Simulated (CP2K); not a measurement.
## Core excitations of 2-acetylpyrrole

Wanted: line positions and strengths at the C K edge of 2-acetylpyrrole.

Method: linear-response TDDFT with core-valence separation, all-electron GAPW, in CP2K 2026.2.

Report form: the programs' logs are mostly left out.

## 1. Set-up

Bond lengths: C1–C2 1.509 Å, C2–O3 1.230 Å, C2–C4 1.454 Å, C4–C5 1.387 Å, C5–C6 1.414 Å, C6–C7 1.375 Å, C4–N8 1.379 Å, C7–N8 1.371 Å, C1–H9 1.094 Å, C1–H10 1.093 Å, C1–H11 1.093 Å, C5–H12 1.084 Å, C6–H13 1.083 Å, C7–H14 1.082 Å. Angles: C1–C2–O3 120.0°, C1–C2–C4 117.3°, O3–C2–C4 122.7°, C2–C1–H9 109.5°, C2–C1–H10 110.1°, C2–C1–H11 110.1°, H9–C1–H10 108.4°, H9–C1–H11 108.4°, H10–C1–H11 110.4°, C2–C4–C5 127.5°, C2–C4–N8 126.1°, C5–C4–N8 106.4°, C4–C5–C6 108.4°, C4–C5–H12 124.9°.

## 2. Geometry

The start structure is a rough guess, built from the bonding pattern.

run.inp reads:

```
&GLOBAL
  PROJECT mol
  RUN_TYPE GEO_OPT
  PRINT_LEVEL LOW
  PREFERRED_DIAG_LIBRARY SCALAPACK
&END GLOBAL
&MOTION
  &GEO_OPT
    OPTIMIZER BFGS
    MAX_ITER 60
    MAX_FORCE 6.0E-4
    MAX_DR 6.0E-3
    RMS_DR 3.0E-3
  &END GEO_OPT
&END MOTION
&FORCE_EVAL
  &DFT
    BASIS_SET_FILE_NAME BASIS_MOLOPT_UZH
    POTENTIAL_FILE_NAME POTENTIAL_UZH
    CHARGE 0
    &MGRID
      CUTOFF 320
      REL_CUTOFF 40
    &END MGRID
    &SCF
      EPS_SCF 1.0E-6
      MAX_SCF 60
    &END SCF
    &XC
      &XC_FUNCTIONAL PBE
      &END XC_FUNCTIONAL
    &END XC
  &END DFT
  &SUBSYS
    &CELL
      ABC 14 14 14
      PERIODIC XYZ
    &END CELL
    &TOPOLOGY
      &CENTER_COORDINATES
      &END CENTER_COORDINATES
    &END TOPOLOGY
    &COORD
      C    -2.345700    0.344200   -0.008600
      C    -1.303500   -0.685500   -0.371600
      O    -1.646600   -1.767300   -0.846600
      C     0.088000   -0.336900   -0.135300
      C     1.207400   -1.115100   -0.388100
      C     2.354800   -0.382100   -0.006700
      C     1.918800    0.830300    0.472200
      N     0.550800    0.850500    0.391700
      H    -3.341500   -0.047600   -0.237300
      H    -2.299200    0.564500    1.061400
      H    -2.191700    1.256200   -0.591700
      H     1.185500   -2.114300   -0.807600
      H     3.385600   -0.705700   -0.075100
      H     2.463800    1.679500    0.863000
      H    -0.026400    1.629400    0.680100
    &END COORD
    &KIND C
      BASIS_SET TZV2P-MOLOPT-PBE-GTH-q4
      POTENTIAL GTH-PBE-q4
    &END KIND
    &KIND O
      BASIS_SET TZV2P-MOLOPT-PBE-GTH-q6
      POTENTIAL GTH-PBE-q6
    &END KIND
    &KIND N
      BASIS_SET TZV2P-MOLOPT-PBE-GTH-q5
      POTENTIAL GTH-PBE-q5
    &END KIND
    &KIND H
      BASIS_SET TZV2P-MOLOPT-PBE-GTH-q1
      POTENTIAL GTH-PBE-q1
    &END KIND
  &END SUBSYS
&END FORCE_EVAL
```

Run with:

```bash
$ OMP_NUM_THREADS=2 cp2k.psmp -i run.inp -o run.out
```

It took 5.1 min on 2 threads of Arm Neoverse V1, shared host; peak memory 1.5 GiB; 8.6 min of CPU time.

The optimisation converged. Bond lengths (Å): C1–C2 1.524, C2–O3 1.237, C2–C4 1.462, C4–C5 1.397, C4–N8 1.391, C5–C6 1.411, C6–C7 1.392, C7–N8 1.368, C–H 1.084 to 1.101, N–H 1.013.

## 3. C K edge, PBEh(45%), aug-cc-pVDZ

One atom of each bonding pattern is excited: C1 (bonded to C and 3 H), C2 (bonded to 2 C and O), C4 (bonded to 2 C and N), C5 (bonded to 2 C and H), C6 (bonded to 2 C and H) and C7 (bonded to C, N and H).

run.inp reads:

```
&GLOBAL
  PROJECT mol
  RUN_TYPE ENERGY
  PRINT_LEVEL LOW
  PREFERRED_DIAG_LIBRARY SCALAPACK
&END GLOBAL
&FORCE_EVAL
  &DFT
    BASIS_SET_FILE_NAME EMSL_BASIS_SETS
    POTENTIAL_FILE_NAME POTENTIAL
    AUTO_BASIS RI_XAS MEDIUM
    CHARGE 0
    &MGRID
      CUTOFF 300
      REL_CUTOFF 50
      NGRIDS 5
    &END MGRID
    &QS
      METHOD GAPW
    &END QS
    &POISSON
      PERIODIC NONE
      PSOLVER WAVELET
    &END POISSON
    &SCF
      SCF_GUESS ATOMIC
      EPS_SCF 1.0E-07
      MAX_SCF 60
    &END SCF
    &XC
      &XC_FUNCTIONAL
        &HYB_GGA_XC_PBEH
          _BETA 0.45
        &END HYB_GGA_XC_PBEH
      &END XC_FUNCTIONAL
      &HF
        FRACTION 0.45
        &MEMORY
          MAX_MEMORY 4800
        &END MEMORY
      &END HF
    &END XC
    &XAS_TDP
      &DONOR_STATES
        DEFINE_EXCITED BY_INDEX
        ATOM_LIST 1 2 4 5 6 7
        STATE_TYPES 1s 1s 1s 1s 1s 1s
        N_SEARCH 8
        LOCALIZE
      &END DONOR_STATES
      TAMM_DANCOFF T
      N_EXCITED 30
      GRID C 150 200
      &KERNEL
        RI_REGION 3
        &XC_FUNCTIONAL
          &HYB_GGA_XC_PBEH
            _BETA 0.45
          &END HYB_GGA_XC_PBEH
        &END XC_FUNCTIONAL
        &EXACT_EXCHANGE
          FRACTION 0.45
        &END EXACT_EXCHANGE
      &END KERNEL
    &END XAS_TDP
    &LOCALIZE
    &END LOCALIZE
  &END DFT
  &SUBSYS
    &CELL
      ABC 15 15 15
      PERIODIC NONE
    &END CELL
    &TOPOLOGY
      &CENTER_COORDINATES
      &END CENTER_COORDINATES
    &END TOPOLOGY
    &COORD
      C    -2.352610    0.355006   -0.000736
      C    -1.308633   -0.690659   -0.372994
      O    -1.643644   -1.782202   -0.848114
      C     0.098769   -0.364991   -0.150159
      C     1.237496   -1.137242   -0.394336
      C     2.366573   -0.384422   -0.006271
      C     1.907532    0.840601    0.470343
      N     0.542664    0.841859    0.379011
      H    -3.346063   -0.042310   -0.230946
      H    -2.306305    0.599596    1.071451
      H    -2.202729    1.287834   -0.565636
      H     1.214562   -2.137305   -0.812151
      H     3.405500   -0.689751   -0.063036
      H     2.444775    1.696480    0.863185
      H    -0.057886    1.607507    0.660390
    &END COORD
    &KIND C
      BASIS_SET aug-cc-pVDZ
      POTENTIAL ALL
    &END KIND
    &KIND O
      BASIS_SET aug-cc-pVDZ
      POTENTIAL ALL
    &END KIND
    &KIND N
      BASIS_SET aug-cc-pVDZ
      POTENTIAL ALL
    &END KIND
    &KIND H
      BASIS_SET aug-cc-pVDZ
      POTENTIAL ALL
    &END KIND
  &END SUBSYS
&END FORCE_EVAL
```

Wall time 3.3 min (2 threads); peak memory 3.6 GiB; 5.9 min of CPU time.

247 basis functions. The leading line of an atom is its first one with 35 % of the strongest within 2.5 eV of its lowest line over the strength cut. The first lines with a strength over 0.0015, states within 0.01 eV together:

```csv
atom,energy (eV),states,"strength, one atom"
C1 (bonded to C and 3 H),283.77,1,0.0070
,284.69,1,0.0244
,284.88,1,0.0153
,285.33,1,0.0076
,285.49,1,0.0019
,285.82,1,0.0036
,286.40,2,0.0118
C2 (bonded to 2 C and O),282.00,1,0.0635
,287.56,1,0.0078
,287.82,1,0.0024
,288.19,1,0.0019
,288.38,1,0.0018
,288.53,1,0.0018
,288.82,1,0.0025
C4 (bonded to 2 C and N),282.18,1,0.0217
,284.80,1,0.0336
,284.99,1,0.0023
,286.05,2,0.0047
,286.47,1,0.0034
,287.20,1,0.0105
,287.44,2,0.0057
C5 (bonded to 2 C and H),281.13,1,0.0440
,284.33,1,0.0069
,284.42,1,0.0023
,284.86,1,0.0058
,285.52,2,0.0045
,285.94,1,0.0030
,286.00,1,0.0017
C6 (bonded to 2 C and H),282.32,1,0.0507
,282.72,1,0.0027
,284.11,1,0.0071
,284.65,1,0.0034
,285.49,1,0.0029
,286.09,1,0.0025
,286.64,1,0.0018
"C7 (bonded to C, N and H)",282.24,1,0.0498
,284.85,1,0.0109
,285.27,1,0.0061
,285.82,1,0.0028
,286.28,1,0.0016
,286.44,1,0.0022
,287.18,1,0.0020
```

On this uncorrected scale the thresholds (GW2X ionisation energy less its shift, from the run below) lie at C1 286.2, C2 288.6, C4 286.9, C5 286.0, C6 286.0 and C7 287.2 eV; lines above them are discretised continuum.

Broadened with Gaussians of full width 0.5 eV, alike atoms added (oscillator strength per eV; rows of zeros left out):

```csv
E (eV),sum,C1,C2,C4
280.50,0.001,0.000,0.000,0.000
280.75,0.017,0.000,0.000,0.000
281.00,0.069,0.000,0.000,0.000
281.25,0.070,0.000,0.000,0.000
281.50,0.027,0.000,0.008,0.000
281.75,0.078,0.000,0.061,0.006
282.00,0.228,0.000,0.118,0.029
282.25,0.279,0.000,0.058,0.038
282.50,0.134,0.000,0.007,0.013
282.75,0.024,0.000,0.000,0.001
283.00,0.003,0.000,0.000,0.000
283.25,0.001,0.001,0.000,0.000
283.50,0.006,0.006,0.000,0.000
283.75,0.017,0.013,0.000,0.000
284.00,0.024,0.008,0.000,0.000
284.25,0.037,0.007,0.000,0.002
284.50,0.090,0.037,0.000,0.024
284.75,0.169,0.068,0.000,0.064
285.00,0.122,0.045,0.000,0.044
285.25,0.058,0.023,0.000,0.009
285.50,0.043,0.016,0.000,0.001
285.75,0.036,0.010,0.000,0.004
286.00,0.042,0.009,0.000,0.011
286.25,0.052,0.018,0.000,0.012
286.50,0.059,0.023,0.000,0.009
286.75,0.059,0.016,0.001,0.007
287.00,0.078,0.022,0.001,0.016
287.25,0.113,0.040,0.006,0.028
287.50,0.144,0.049,0.017,0.030
287.75,0.133,0.032,0.017,0.031
288.00,0.107,0.017,0.010,0.023
288.25,0.126,0.020,0.009,0.019
288.50,0.108,0.015,0.010,0.014
288.75,0.077,0.004,0.010,0.014
289.00,0.081,0.005,0.012,0.022
```

## 4. GW2X correction, C K edge

Changed: GW2X switched on. The orbitals of the earlier run with this functional and basis are copied in, so most of the SCF is skipped.

Changes to run.inp since step 3:

```diff
@@ -25,3 +25,3 @@
     &SCF
-      SCF_GUESS ATOMIC
+      SCF_GUESS RESTART
       EPS_SCF 1.0E-07
@@ -64,2 +64,4 @@
       &END KERNEL
+      &GW2X
+      &END GW2X
     &END XAS_TDP
```

The job ended after 78 s (2 threads; peak memory 3.9 GiB; 2.4 min of CPU time).

The closing ENERGY line (-360.610 Ha) differs from the SCF total energy (-362.477 Ha); it is printed after the GW2X step and isn't used here.

Against PBEh(45%) in aug-cc-pVDZ, the leading lines move by +6.35 eV (C1, to 291.04), +6.19 eV (C2, to 288.19), +5.33 eV (C4, to 287.51), +5.78 eV (C5, to 286.91), +5.81 eV (C6, to 288.13) and +5.58 eV (C7, to 287.82).

```csv
atom,GW2X shift (eV),core ionisation energy (eV),leading line (eV),term value (eV)
C1,6.35,292.55,291.04,1.51
C2,6.20,294.75,288.19,6.56
C4,5.34,292.21,287.51,4.70
C5,5.79,291.83,286.91,4.92
C6,5.81,291.78,288.13,3.65
C7,5.58,292.77,287.82,4.95
```

## 5. Another basis, C K edge

Changed: basis from aug-cc-pVDZ to 6-311G**.

Changes to run.inp since step 3:

```diff
@@ -95,3 +95,3 @@
     &KIND C
-      BASIS_SET aug-cc-pVDZ
+      BASIS_SET 6-311G**
       POTENTIAL ALL
@@ -99,3 +99,3 @@
     &KIND O
-      BASIS_SET aug-cc-pVDZ
+      BASIS_SET 6-311G**
       POTENTIAL ALL
@@ -103,3 +103,3 @@
     &KIND N
-      BASIS_SET aug-cc-pVDZ
+      BASIS_SET 6-311G**
       POTENTIAL ALL
@@ -107,3 +107,3 @@
     &KIND H
-      BASIS_SET aug-cc-pVDZ
+      BASIS_SET 6-311G**
       POTENTIAL ALL
```

The job ended after 1.7 min (2 threads; peak memory 2.2 GiB; 2.8 min of CPU time).

Against PBEh(45%) in aug-cc-pVDZ, the leading lines move by +0.20 eV (C1, to 284.89), -0.23 eV (C2, to 281.77), -0.21 eV (C4, to 281.97), -0.22 eV (C5, to 280.91), -0.23 eV (C6, to 282.09) and -0.25 eV (C7, to 281.99); the strength of C1's goes from 0.0244 to 0.0399. The next line of C1 over the strength cut lies 0.31 eV higher, against 0.19.

```csv
atom,energy (eV),states,"strength, one atom"
C1 (bonded to C and 3 H),284.07,1,0.0131
,284.89,1,0.0399
,285.20,1,0.0366
,286.12,1,0.0031
C2 (bonded to 2 C and O),281.77,1,0.0649
,287.45,1,0.0098
,288.82,2,0.0048
,289.16,1,0.0089
C4 (bonded to 2 C and N),281.97,1,0.0226
,284.74,1,0.0347
,285.58,1,0.0068
,286.11,1,0.0049
C5 (bonded to 2 C and H),280.91,1,0.0455
,284.22,1,0.0075
,285.02,1,0.0115
,285.78,1,0.0118
C6 (bonded to 2 C and H),282.09,1,0.0509
,282.51,1,0.0042
,284.58,1,0.0177
,285.56,1,0.0053
"C7 (bonded to C, N and H)",281.99,1,0.0514
,285.17,1,0.0061
,285.20,1,0.0210
,286.44,1,0.0071
```

## 6. The C K edge level by level

```csv
level,exact exchange (%),C1 (eV),C2 (eV),C4 (eV),C5 (eV),C6 (eV),C7 (eV)
PBEh(45%),45,284.69*,282.00,282.18,281.13,282.32,282.24
PBEh(45%) + GW2X,45,291.04*,288.19,287.51,286.91,288.13,287.82
```

Leading lines; a star marks one with a weaker line over the strength cut below it.

## 7. What came out

```json
{"C 1s ionisation energy, PBEh(45%) + GW2X": "C1 292.55, C2 294.75, C4 292.21, C5 291.83, C6 291.78 and C7 292.77 eV", "C K edge, leading lines, PBEh(45%) + GW2X": "C1 291.04 eV, C2 288.19 eV, C4 287.51 eV, C5 286.91 eV, C6 288.13 eV and C7 287.82 eV"}
```

In words: At PBEh(45%) + GW2X the leading lines run from C5 (bonded to 2 C and H) to C1 (bonded to C and 3 H) over 4.13 eV. Lines are vertical, at one geometry, with no vibrational structure. GW2X ionisation energies and lines can be off by 1 to 2 eV either way, and a good line position may hide errors that cancel. These values hold no scalar relativity, about 0.1 eV for C 1s. Rydberg lines, and the discretised continuum above threshold, depend on the basis and the box.

[Logs are printed without paths, hosts, clocks, repeated set-up lines and the standing remarks that a program may print on its own settings, such as how far it seeks lower states.]

[Hosts, paths, dates, database ids (printed as entryN), source tags and the programs' standing remarks are cut or masked in the printed files.]
